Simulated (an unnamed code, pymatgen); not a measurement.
# Li3FeSI2F: how the pattern answers F on site 4 exchanged with I on site 1

```cif
data_sample
_cell_length_a 3.68974
_cell_length_b 3.68974
_cell_length_c 11.67784
_cell_angle_alpha 90.0000
_cell_angle_beta 90.0000
_cell_angle_gamma 90.0000
_space_group_name_H-M_alt 'P4/mmm'
_space_group_IT_number 123
loop_
_space_group_symop_operation_xyz
  'x,y,z'
  '-x,-y,-z'
  '-y,x,z'
  'y,-x,-z'
  '-x,-y,z'
  'x,y,-z'
  'y,-x,z'
  '-y,x,-z'
  'x,-y,-z'
  '-x,y,z'
  '-y,-x,-z'
  'y,x,z'
  '-x,y,-z'
  'x,-y,z'
  'y,x,-z'
  '-y,-x,z'
loop_
_atom_site_label
_atom_site_type_symbol
_atom_site_fract_x
_atom_site_fract_y
_atom_site_fract_z
_atom_site_occupancy
  I1 I 0.000000 0.000000 0.73269 1
  Fe1 Fe 0.000000 0.000000 0.000000 1
  S1 S 0.500000 0.500000 0.000000 1
  F1 F 0.500000 0.500000 0.500000 1
  Li1 Li 0.500000 0.500000 0.65888 1
  Li2 Li 0.000000 0.000000 0.500000 1
```

The structure is made up (other elements in a known structure type) and was relaxed with DFT (PBE) in that symmetry; it need not be stable.

Simulated with pymatgen: kinematic powder X-ray diffraction, neutral independent atoms without anomalous dispersion, Lorentz-polarisation factor of an unpolarised beam without monochromator; no thermal factor.

Radiation: X-rays of λ = 1.2398 Å; lines of intensity 0.1 or more. Sites are counted in the order of the table. The series: F on site 4 exchanged with I on site 1. At x = 0.25 the mixed sites hold 0.875 I, 0.125 F (multiplicity 2); 0.75 F, 0.25 I (multiplicity 1), and the other members scale with x.

Line positions don't change along the series; relative intensities do.

```csv
2θ (°),hkl,x = 0,0.08,0.1,0.25
6.09,001,12.4,7.8,6.8,1.6
12.19,002,33.5,25.3,23.4,11.6
18.33,003,21.1,18.3,17.6,12.9
19.34,100,90.1,78.3,75.5,56.0
20.30,101,0.9,2.1,2.4,5.9
22.93,102,100.0,100.0,100.0,100.0
24.52,004,45.7,45.9,45.9,46.1
26.77,103,15.6,17.2,17.6,20.9
27.49,110,84.0,83.8,83.8,83.5
28.18,111,1.3,0.8,0.7,0.1
30.17,112,15.9,12.2,11.3,5.8
30.78,005,0.9,1.0,1.1,1.3
31.42,104,49.3,43.0,41.5,31.0
33.24,113,17.1,14.7,14.2,10.3
36.62,105,4.0,2.9,2.6,1.1
37.15,006,0.7,0.5,0.4,<0.1
37.16,114,56.1,56.3,56.3,56.6
39.27,200,29.9,29.8,29.8,29.7
39.78,201,0.5,0.3,0.2,<0.1
41.27,202,7.0,5.4,5.0,2.6
41.74,115,1.6,1.8,1.9,2.3
42.21,106,13.1,13.3,13.4,13.8
43.63,007,4.2,3.6,3.5,2.6
43.66,203,7.6,6.5,6.3,4.5
44.13,210,19.5,16.9,16.3,12.0
44.59,211,0.2,0.4,0.5,1.2
45.96,212,27.2,27.2,27.2,27.2
46.83,116,1.6,1.0,0.9,0.2
46.84,204,27.3,27.3,27.4,27.5
48.13,107,10.9,11.2,11.2,11.7
48.16,213,5.3,5.8,6.0,7.2
```

Among lines that reach an intensity of 2 and stay in both lists, at x = 0.25 101 rises most in proportion (0.9 to 5.9) and 001 falls most (12.4 to 1.6). Each list is scaled to its own strongest line, so a change of that line moves all others; ratios of lines are what counts.

The contrast between F and I is 44 electrons for X-rays and 0.37 fm for neutrons (5.654 and 5.28 fm).

**Question.** A further sample has I(101) = 3.43 and I(001) = 4.70. What is x?

The ratio I(101)/I(001) runs 0.077 at 0, 0.266 at 0.08, 0.355 at 0.1, 3.689 at 0.25. The sample's 0.730 interpolates to 0.146 on a logarithmic scale of the ratio; the value used was 0.15.

The same ends with neutrons of λ = 1.594 Å (no thermal factor), 2θ from 10° to 75°, the lines of either list (24 at most); a dash means under 0.1:

```
2θ (°)  hkl  x = 0   0.25
 15.69  002   13.5   12.9
 23.63  003    7.6    7.8
 24.95  100   36.8   38.0
 26.19  101   44.7   44.1
 29.61  102   48.6   48.9
 31.68  004   51.4   51.7
 34.63  103  100.0  100.0
 35.57  110   54.6   54.9
 36.48  111   17.9   18.3
 39.09  112    9.4    9.0
 39.91  005    0.7    0.7
 40.74  104    6.2    6.5
 43.15  113    9.9   10.2
 47.64  105    7.3    7.1
 48.35  006    0.5    0.5
 48.37  114   96.3   96.8
 51.19  200   28.8   29.0
 51.87  201    9.7    9.9
 53.88  202    5.4    5.2
 54.52  115    1.7    1.8
 55.16  106    3.2    3.2
 57.08  007    8.2    8.3
 57.12  203    6.2    6.4
 57.76  210   16.4   17.0
```

Wall times in the study that this comes from, which may hold more runs than are used here (Li3FeSI2F), all on 4 threads of Arm Neoverse V1, shared host:

| program | run | level | atoms | k-mesh | cutoff | runs | wall time |
| --- | --- | --- | --- | --- | --- | --- | --- |
| pymatgen | X-ray powder pattern | – | – | – | – | 5 | 1.4 to 1.5 s each |
| pymatgen | neutron powder pattern | – | – | – | – | 2 | 1.4 to 1.5 s each |
| unnamed code | cell relaxation | PBE, spin-polarised | 8 | 7×7×3 | 420 eV | 1 | 69 s |

[Logs are printed without paths, hosts, clocks, repeated set-up lines and the standing remarks that a program may print on its own settings, such as how far it seeks lower states.]

[A formula made up here can match a known compound.]
